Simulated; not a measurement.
**λ, α²F and ρ(T) of AgRh in the L11 ordering**

Wanted: the electron–phonon coupling λ, α²F(ω) and the phonon-limited resistivity of AgRh in the L11 ordering, on meshes from cheap to dear.

Calculated with an electronic-structure code; DFT LDA, scalar-relativistic, plane waves, PAW, in the first sound run; inputs show where later runs differ.

The structure was built from a prototype and need not be the compound's stable phase.

## Step 1: The structure

It takes space group R-3m (No. 166, trigonal). Conventional cell: a = 2.793 Å, b = 2.793 Å, c = 13.684 Å, α = 90.00°, β = 90.00°, γ = 120.00°. Nearest to Ag lie 6 Ag at 2.79 Å and 6 Rh at 2.79 Å. Nearest to Rh lie 6 Ag at 2.79 Å and 6 Rh at 2.79 Å. Farther neighbours are not listed.

## Step 2: Rough relaxation

The start is far from rest, so a relaxation with loose thresholds does the first part.

File input.yaml:

```yaml
crystal:
  lattice:
    - [3.95032, 1.97516, 1.97516]
    - [1.97516, 3.95032, 1.97516]
    - [1.97516, 1.97516, 3.95032]
  atoms:
    - { symbol: Ag, position: [0.0, 0.0, 0.0] }
    - { symbol: Rh, position: [0.5, 0.5, 0.5] }
kpoints:
  mp_grid: { grid: [9, 9, 9] }
hamiltonian:
  xc: lda
scf:
  occupations: { method: gaussian, width: 0.1 }
output:
  forces: true
  stress: true
  eigenvalues: true
relax:
  adjacent_minimum: "off"
  f_tol: 0.05
  max_steps: 80
  cell: { stress_tol: 0.5 }
```

On the command line:

```sh
dft run input.yaml --threads 4 --pin off --max-ram 8192MiB --backend cpu --events-out ev --progress --plain --runs-dir out
```

Numbers of over 12 decimals in the logs are rounded to 6 here.

The program printed:

```text
The last accepted step is kept in <dir> (removed where the run ends without a failure and the disk answers)
basis.fft_grid_basis auto: the FFT boxes are laid along the combinations [[1, 0, -1], [0, 1, -1], [0, 0, 1]] of the cell's own vectors, 2.793, 2.793 and 4.838 Å long. The dense box has 20×20×36 points. Along the cell's own vectors, as sized, it would have 36×36×36, 3.24 times as many. Of the 12 symmetry operations that the crystal satisfies within crystal.symmetry.tolerance (time reversal apart; of a slab, those that [...]
Engine: dft, aarch64-unknown-linux-gnu
Pseudopotentials: kind: paw
Pseudopotential: Ag, paw, valence charge 19, recommended cutoff 420 eV (normal), Ag.paw
Pseudopotential: Rh, paw, valence charge 17, recommended cutoff 420 eV (normal), Rh.paw
Functional definition: SPW92
  exchange = slater_x
  correlation = pw_c
Crystal: 2 atoms, lattice volume = 30.822 Å³
Basis set: ecut = 420 eV, 609 PW (Γ), FFT grids on a1−a3, a2−a3, a3
Bands: 22, of which v1, the nominal top of the filled ones, is band 18 counted from 1 (17 counted from 0)
Symmetry: 12 space group operations
Space group: R-3m (ITA 166), of the structure as read, at distance tolerance 3.1e-5 Å
k-points: 85 of 729
Non-local potential: Ag, projectors of the file, l = 0: 3, l = 1: 2, l = 2: 2, l = 3: 1
Non-local potential: Rh, projectors of the file, l = 0: 3, l = 1: 2, l = 2: 2, l = 3: 1
PAW form: soft (Blöchl's): semilocal exchange-correlation on the pseudo side does not see the compensation charge
PAW frozen core: Ag, regenerated for the run's functional, and the local potential with it (the file was generated under x = pbe(κ = 0.804, μ = 0.219515), c = pbe(β = 0.066725))
PAW frozen core: Rh, regenerated for the run's functional, and the local potential with it (the file was generated under x = pbe(κ = 0.804, μ = 0.219515), c = pbe(β = 0.066725))
PAW one-centre angular grid: Ag, 590 points (default); XC on 64 Gauss nodes
PAW one-centre angular grid: Rh, 590 points (default); XC on 64 Gauss nodes
Initial density: superposition of atomic densities (neutral atoms: chi_scale 0, normalization atom), corrected by the library's trained network
Initial wavefunctions: pseudopotential atomic-orbital guess
Functional: x = slater, c = lda
SCF iter   1: F=—  HF=-13736.224133 eV  |F-HF|=—  |Δ(HF+E_count)|=         —  Δρ=1.41e-2  dr2=4.82e-2  ethr=1.77e-3  ⟨swp⟩=4.9  Hψ=7076  notcnv=0
preconditioner: auto → Kerker (q_TF=auto, 2.800 Å⁻¹)  [metal: Δε(μ)=0.015 eV  Ē_g=9.353 eV  σ=0.100 eV  W_gap=0.09  n_scr=16 (ndim 8)  ℏωp=29.9 eV  f_vac=0.000  D(μ)=3.14/eV (n_scr^D=36)]
SCF iter   2: F=—  HF=-13736.214045 eV  |F-HF|=—  |Δ(HF+E_count)|=   1.01e-2  Δρ=5.36e-3  dr2=6.48e-3  ethr=1.34e-4  ⟨swp⟩=2.1  Hψ=3411  notcnv=0
SCF iter   3: F=—  HF=-13736.212165 eV  |F-HF|=—  |Δ(HF+E_count)|=   1.88e-3  Δρ=2.00e-3  dr2=1.25e-3  ethr=1.80e-5  ⟨swp⟩=2.0  Hψ=2172  notcnv=0
SCF iter   4: F=—  HF=-13736.211777 eV  |F-HF|=—  |Δ(HF+E_count)|=   3.87e-4  Δρ=4.08e-4  dr2=1.03e-4  ethr=3.46e-6  ⟨swp⟩=1.9  Hψ=2707  notcnv=0
SCF iter   5: F=—  HF=-13736.211744 eV  |F-HF|=—  |Δ(HF+E_count)|=   3.37e-5  Δρ=2.04e-4  dr2=2.74e-5  ethr=2.86e-7  ⟨swp⟩=2.7  Hψ=3212  notcnv=0
SCF iter   6: F=—  HF=-13736.211744 eV  |F-HF|=—  |Δ(HF+E_count)|=   1.54e-7  Δρ=1.70e-4  dr2=6.43e-6  ethr=7.61e-8  ⟨swp⟩=2.3  Hψ=2449  notcnv=0
SCF iter   7: F=—  HF=-13736.211743 eV  |F-HF|=—  |Δ(HF+E_count)|=   9.32e-7  Δρ=3.69e-5  dr2=3.02e-7  ethr=1.79e-8  ⟨swp⟩=2.0  Hψ=3145  notcnv=0
SCF iter   8: F=-13736.211743 eV  HF=-13736.211743 eV  |F-HF|=1.90e-9  |Δ(HF+E_count)|=   4.11e-8  Δρ=5.45e-6  dr2=4.98e-9  ethr=2.78e-10  ⟨swp⟩=4.4  Hψ=6350  notcnv=0
SCF 1 converged in 8 iterations: F = -13736.211743 eV  dr2 = 4.98e-9
  greatest PAW one-centre occupation: 1.002 electrons in one spin orbital (limit 2), on the Ag atom at site 0 (counted from 0), in its partial waves of l = 0
relax step   1: F+E_penalty+E_count = -13736.21174253 eV  Δ(F+E_penalty+E_count) = +0.000e0 eV  max|allowed force component| = 8.415e-28 eV/Å  Δτ_max = 0.0000 Å  P = -11.091 GPa  Ω = 30.822 Å³  (8 SCF iters, dr2 threshold 1.00e-7 eV, accepted)
Crystal: 2 atoms, lattice volume = 27.415 Å³
Basis set: ecut = 420 eV, 543 PW (Γ), FFT grids on a1−a3, a2−a3, a3
Initial density: handed on by an earlier stage of this run
Initial wavefunctions: those handed on with the density
iter 1 solved again at ethr=1.17e-4 eV; its pass at ethr=3.10e-3 eV (dr2=4.22e-2 eV) is discarded
SCF iter   1: F=—  HF=-13736.232787 eV  |F-HF|=—  |Δ(HF+E_count)|=         —  Δρ=1.41e-2  dr2=4.14e-2  ethr=1.17e-4  ⟨swp⟩=1.0  Hψ=9652  notcnv=0
preconditioner: auto → Kerker (q_TF=auto, 2.855 Å⁻¹)  [metal: Δε(μ)=0.065 eV  Ē_g=10.388 eV  σ=0.100 eV  W_gap=0.33  n_scr=10 (ndim 8)  ℏωp=31.7 eV  f_vac=0.000  D(μ)=2.49/eV (n_scr^D=28)]
SCF iter   2: F=—  HF=-13736.222647 eV  |F-HF|=—  |Δ(HF+E_count)|=   1.01e-2  Δρ=5.78e-3  dr2=5.74e-3  ethr=1.15e-4  ⟨swp⟩=2.2  Hψ=2698  notcnv=0
SCF iter   3: F=—  HF=-13736.221252 eV  |F-HF|=—  |Δ(HF+E_count)|=   1.40e-3  Δρ=2.06e-3  dr2=5.09e-4  ethr=1.60e-5  ⟨swp⟩=2.4  Hψ=2461  notcnv=0
SCF iter   4: F=—  HF=-13736.221213 eV  |F-HF|=—  |Δ(HF+E_count)|=   3.85e-5  Δρ=4.30e-4  dr2=6.62e-5  ethr=1.41e-6  ⟨swp⟩=2.9  Hψ=3491  notcnv=0
SCF iter   5: F=—  HF=-13736.221205 eV  |F-HF|=—  |Δ(HF+E_count)|=   7.61e-6  Δρ=2.09e-4  dr2=5.92e-6  ethr=1.84e-7  ⟨swp⟩=2.4  Hψ=2861  notcnv=0
SCF iter   6: F=—  HF=-13736.221205 eV  |F-HF|=—  |Δ(HF+E_count)|=   4.22e-7  Δρ=5.05e-5  dr2=6.73e-7  ethr=1.64e-8  ⟨swp⟩=2.7  Hψ=3333  notcnv=0
SCF iter   7: F=-13736.221205 eV  HF=-13736.221205 eV  |F-HF|=1.08e-7  |Δ(HF+E_count)|=   1.04e-7  Δρ=2.24e-5  dr2=1.44e-7  ethr=5.56e-10  ⟨swp⟩=4.3  Hψ=6453  notcnv=0
SCF 2 converged in 7 iterations: F = -13736.221205 eV  dr2 = 1.44e-7
relax step   2: F+E_penalty+E_count = -13736.22120486 eV  Δ(F+E_penalty+E_count) = -9.462e-3 eV  max|allowed force component| = 3.198e-28 eV/Å  Δτ_max = 0.0000 Å  P = +14.360 GPa  Ω = 27.415 Å³  energy of the carried Pulay correction = +1.030e-3 eV  (7 SCF iters, dr2 threshold 2.00e-7 eV, accepted)
Crystal: 2 atoms, lattice volume = 29.227 Å³
Basis set: ecut = 420 eV, 561 PW (Γ), FFT grids on a1−a3, a2−a3, a3
iter 1 solved again at ethr=3.43e-5 eV; its pass at ethr=3.10e-3 eV (dr2=1.23e-2 eV) is discarded
SCF iter   1: F=—  HF=-13736.290605 eV  |F-HF|=—  |Δ(HF+E_count)|=         —  Δρ=7.34e-3  dr2=1.22e-2  ethr=3.43e-5  ⟨swp⟩=1.0  Hψ=9454  notcnv=0
preconditioner: auto → Kerker (q_TF=auto, 2.825 Å⁻¹)  [metal: Δε(μ)=0.014 eV  Ē_g=9.872 eV  σ=0.100 eV  W_gap=0.08  n_scr=16 (ndim 8)  ℏωp=30.7 eV  f_vac=0.000  D(μ)=3.34/eV (n_scr^D=36)]
SCF iter   2: F=—  HF=-13736.287584 eV  |F-HF|=—  |Δ(HF+E_count)|=   3.02e-3  Δρ=3.08e-3  dr2=1.87e-3  ethr=3.40e-5  ⟨swp⟩=2.2  Hψ=2726  notcnv=0
SCF iter   3: F=—  HF=-13736.287151 eV  |F-HF|=—  |Δ(HF+E_count)|=   4.34e-4  Δρ=1.14e-3  dr2=1.87e-4  ethr=5.19e-6  ⟨swp⟩=2.2  Hψ=2432  notcnv=0
SCF iter   4: F=—  HF=-13736.287126 eV  |F-HF|=—  |Δ(HF+E_count)|=   2.42e-5  Δρ=2.08e-4  dr2=1.84e-5  ethr=5.21e-7  ⟨swp⟩=2.1  Hψ=3403  notcnv=0
SCF iter   5: F=—  HF=-13736.287124 eV  |F-HF|=—  |Δ(HF+E_count)|=   2.48e-6  Δρ=1.14e-4  dr2=2.11e-6  ethr=5.10e-8  ⟨swp⟩=2.4  Hψ=3001  notcnv=0
SCF iter   6: F=—  HF=-13736.287124 eV  |F-HF|=—  |Δ(HF+E_count)|=   1.90e-7  Δρ=3.92e-5  dr2=3.79e-7  ethr=5.87e-9  ⟨swp⟩=2.5  Hψ=3094  notcnv=0
SCF iter   7: F=-13736.287124 eV  HF=-13736.287124 eV  |F-HF|=5.63e-8  |Δ(HF+E_count)|=   6.89e-8  Δρ=1.23e-5  dr2=7.04e-8  ethr=5.56e-10  ⟨swp⟩=4.0  Hψ=6053  notcnv=0
SCF 3 converged in 7 iterations: F = -13736.287124 eV  dr2 = 7.04e-8
relax step   3: F+E_penalty+E_count = -13736.28712370 eV  Δ(F+E_penalty+E_count) = -6.592e-2 eV  max|allowed force component| = 1.683e-28 eV/Å  Δτ_max = 0.0000 Å  P = -1.510 GPa  Ω = 29.227 Å³  energy of the carried Pulay correction = +4.650e-4 eV  (7 SCF iters, dr2 threshold 2.00e-7 eV, accepted)
[...]
relax step   4: F+E_penalty+E_count = -13736.28897373 eV  Δ(F+E_penalty+E_count) = -1.850e-3 eV  max|allowed force component| = 4.681e-29 eV/Å  Δτ_max = 0.0000 Å  P = -0.121 GPa  Ω = 29.044 Å³  energy of the carried Pulay correction = +5.188e-4 eV  (5 SCF iters, dr2 threshold 2.00e-7 eV, accepted)
Initial wavefunctions: pseudopotential atomic-orbital guess (no wavefunctions were taken with the density)
iter 1 solved again at ethr=1.73e-8 eV; its pass at ethr=3.10e-3 eV (dr2=6.22e-6 eV) is discarded
SCF iter   1: F=—  HF=-13736.288465 eV  |F-HF|=—  |Δ(HF+E_count)|=         —  Δρ=1.13e-4  dr2=5.19e-7  ethr=1.73e-8  ⟨swp⟩=3.1  Hψ=12592  notcnv=0
preconditioner: auto → Kerker (q_TF=auto, 2.828 Å⁻¹)  [metal: Δε(μ)=0.032 eV  Ē_g=9.885 eV  σ=0.100 eV  W_gap=0.18  n_scr=16 (ndim 8)  ℏωp=30.8 eV  f_vac=0.000  D(μ)=3.15/eV (n_scr^D=36)]
SCF iter   2: F=—  HF=-13736.288460 eV  |F-HF|=—  |Δ(HF+E_count)|=   4.85e-6  Δρ=5.57e-5  dr2=1.32e-7  ethr=1.44e-9  ⟨swp⟩=2.5  Hψ=3174  notcnv=0
SCF iter   3: F=—  HF=-13736.288460 eV  |F-HF|=—  |Δ(HF+E_count)|=   1.83e-8  Δρ=1.91e-5  dr2=1.71e-8  ethr=3.67e-10  ⟨swp⟩=1.0  Hψ=1870  notcnv=0
SCF iter   4: F=-13736.288460 eV  HF=-13736.288460 eV  |F-HF|=3.77e-10  |Δ(HF+E_count)|=  6.86e-10  Δρ=2.45e-6  dr2=9.29e-10  ethr=5.56e-12  ⟨swp⟩=2.5  Hψ=7019  notcnv=0
SCF 5 converged in 4 iterations: F = -13736.288460 eV  dr2 = 9.29e-10
relax step   5: F+E_penalty+E_count = -13736.28846038 eV  Δ(F+E_penalty+E_count) = +5.133e-4 eV  max|allowed force component| = 3.366e-29 eV/Å  Δτ_max = 0.0000 Å  P = -0.120 GPa  Ω = 29.044 Å³  stress off target by 4.31e-1 GPa  SCF on the basis re-selected at this cell (its energy is not comparable with the rows above)  (4 SCF iters)
basis re-selected at this cell: Δ(F+E_penalty+E_count) = +5.133e-4 eV, ΔP = +0.002 GPa vs the last step (what re-selecting the basis moved, of the pressure what is left beyond the Pulay correction that the steps carried, after the strain that the cell walked since its last selection, with what the two solves' SCF thresholds leave and, on support functions, any second-order correction that the steps lacked; it is no m [...]
SCF converged after 4 iterations
Free energy (F): -13736.288460 eV
Harris-Foulkes:  -13736.288460 eV  (|F-HF|=3.77e-10)
Internal energy: -13736.272706 eV  (E = F + TS)
E sigma→0 (E₀):  -13736.280583 eV
Entropy (-TS):   -0.015755 eV (-7.877 meV/atom)
Fermi energy:    20.340951 eV
--- Per-component energies (eV) ---
  E_band       = -284.859466
  E_kinetic    = 1102.942652
  E_local      = -3605.381515  (includes V_loc(G=0)·N_el)
  E_nonlocal   = 447.683025
  E_hartree    = 1485.450044
  E_xc         = -405.241932
  E_vxc        = -514.005502  (∫ρ·V_xc dr)
  E_paw        = -7234.082397  (= ΣΔE_a)
  E_vpaw       = -686.998583  (= ΣTr[D̂ρ^β])
  E_aug_tail   = 0.000988  (compensation charges beyond the density's cutoff)
  E_ewald      = -5528.990859
  E_core_change = 1.347290  (= ΣΔE_core)
  E_smearing   = -0.015755  (= −TS)
  E_closure    = 0.000000  (closes the sum)
  Σ components = -13736.288460   (vs F -13736.288460, Δ=0.00e0)
--- Forces (eV/Å), atoms counted from 1 ---
  atom   1  Ag     0.00000000    -0.00000000     0.00000000
  atom   2  Rh     0.00000000     0.00000000    -0.00000000
  max |Σ_I F_I| component: 7.47e-29 eV/Å
--- Stress (GPa, compression-positive) ---
       -0.119604       0.275539       0.275539
        0.275539      -0.119604       0.275539
        0.275539       0.275539      -0.119604
  P = ⅓ Tr σ = -0.1196 GPa (-1.196 kbar)
--- Band table (eV; the first three rows and the last of 85) ---
  k-point 0: bands = [... 14 lower, 16.7567, 18.4653, 18.4653, 20.4499, 20.5141, 20.5141, 26.7824, 36.2425]
  k-point 1: bands = [... 14 lower, 16.9455, 18.1930, 18.7097, 19.0827, 20.4026, 22.3584, 26.8625, 36.4411]
  k-point 2: bands = [... 14 lower, 16.9874, 17.9667, 18.3894, 19.4408, 20.1183, 24.2167, 27.4801, 33.9441]
  k-point 84: bands = [... 14 lower, 16.9193, 17.9430, 18.2457, 18.4227, 20.1413, 20.2838, 33.5274, 34.6037]
--- Relaxed structure (4 steps of the walk, 4 accepted, 1 SCFs on fresh bases) ---
  F+E_penalty+E_count = -13736.28846038 eV   max|allowed force component| = 3.366e-29 eV/Å   (the final SCF, on the basis selected at the relaxed cell)
  cell:  # Å, volume = 29.0439 Å³
    - [3.903883, 1.982752, 1.982752]
    - [1.982752, 3.903883, 1.982752]
    - [1.982752, 1.982752, 3.903883]
  atoms:
    - { symbol: Ag, position: [0, 0, 0] }
    - { symbol: Rh, position: [0.500000, 0.5, 0.5] }
```

Run time: 3.6 s. Hardware: 4 threads of Arm Neoverse V2, shared host; peak memory 0.35 GiB.

Relaxation path:

```csv
step,energy less that of the first step (eV),largest force component (eV/Å),pressure (GPa),volume (Å³)
1,0.0000,0.0000,-11.09,30.82
2,-0.0095,0.0000,14.36,27.41
3,-0.0754,0.0000,-1.51,29.23
4,-0.0772,0.0000,-0.12,29.04
5*,-0.0767,0.0000,-0.12,29.04
```

Relaxation steps marked * repeat the geometry before them on a plane-wave basis chosen anew for their cell, so energy and pressure can jump there.

The run keeps the 12 symmetry operations that it works with, so distortions that break them were not tested.

```
conventional cell, symmetrised  before   after  change
                         a (Å)   2.793   2.717  -2.7 %
                         b (Å)   2.793   2.717  -2.7 %
                         c (Å)  13.684  13.630  -0.4 %
              volume (Å³/atom)   15.41   14.52  -5.8 %
```

Final coordinates:

```
Ag Rh
1.0
     3.90388    1.98275    1.98275
     1.98275    3.90388    1.98275
     1.98275    1.98275    3.90388
Ag Rh
1 1
Cartesian
  0.0000 0.0000 0.0000
  3.9347 3.9347 3.9347
```

Numbers from this step:

- pressure: -0.1196 GPa
- volume per atom: 14.52 Å³
- metallic on mesh: yes
- gap on the k-mesh: 0 eV

The largest force is now zero by symmetry and the largest stress component 0.28 GPa.

(Part 1 of 5 ends here.)

[Logs are printed without paths, hosts, clocks, repeated set-up lines and the standing remarks that a program may print on its own settings, such as how far it seeks lower states.]

[Hosts, paths, dates, database ids (printed as entryN), source tags and the programs' standing remarks are cut or masked in the printed files.]
